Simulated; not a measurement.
# A thicker film of AgBr (001) from two thinner ones

In a field along its normal an insulating film takes a dipole p. Written as a length, p/(ε₀AE), it should grow by 1 − 1/ε for each ångström added.

How it was computed: unnamed code, plane waves with PAW datasets (the program's set soft_2), PBE; rocksalt films relaxed at a bulk in-plane lattice constant near the measured one, then held in weak fields of both signs with a dipole correction (A is the cell's area, E the outer field).

```tsv
run	distance between the outer atoms (Å)	p/(ε₀AE) (Å)
3 units	6.060	7.376
5 units	12.024	12.274
8 units	20.924	?
```

Q: Estimate the withheld value from the rows shown.

Two rows fix a line: slope = (12.274 − 7.376) / (12.024 − 6.060) = 0.8213, intercept 2.3988. That slope means ε = 1/(1 − 0.8213) = 5.60. At 20.924 it gives 0.8213 × 20.924 + 2.3988 = 19.584 Å, beyond the rows fitted. Rounding of the rows alone allows about ±0.004 Å there; two rows can't show whether the line holds.

The run itself gives 19.625 Å: a miss of +0.041 Å, or 0.2 % of the value. The length is met to within 1 %, though ε is more sensitive than the length: the two thickest films give ε = 5.75.

**Limits.** This is the electronic response alone. A unit is one step of the cut along the normal (a plane, a pair of planes or a cell), and the layers relax along it, away from their bulk spacing where the functional's lattice constant differs from the one held.

Wall times in the study that this comes from, which may hold more runs than are used here (AgBr), all on 4 threads of Arm Neoverse V1, shared host:

| run | level | atoms | k-mesh | cutoff | runs | wall time |
| --- | --- | --- | --- | --- | --- | --- |
| relaxation of atoms | PBE | 6 | 6×6×1 | 420 eV | 3 | 15 to 16 s each |
| SCF | PBE | 6 | 6×6×1 | 420 eV | 3 | 5.5 to 6.2 s each |
| relaxation of atoms | PBE | 10 | 6×6×1 | 420 eV | 3 | 40 to 43 s each |
| SCF | PBE | 10 | 6×6×1 | 420 eV | 3 | 14 to 15 s each |
| relaxation of atoms | PBE | 16 | 6×6×1 | 420 eV | 3 | 1.7 to 2.1 min each |
| SCF and DOS | PBE | 16 | 6×6×1 | 420 eV | 1 | 36 s |
| SCF | PBE | 16 | 6×6×1 | 420 eV | 2 | 40 s each |
| SCF and bands | PBE | 2 | 8×8×8 | 420 eV | 1 | 1 s |
| align-bands (post-processing) | PBE | 16 | – | – | 2 | 0.06 to 0.09 s each |
| SCF | HSE06 | 2 | 6×6×6 | 420 eV | 1 | 6.5 s |

[Logs are printed without paths, hosts, clocks, repeated set-up lines and the standing remarks that a program may print on its own settings, such as how far it seeks lower states.]
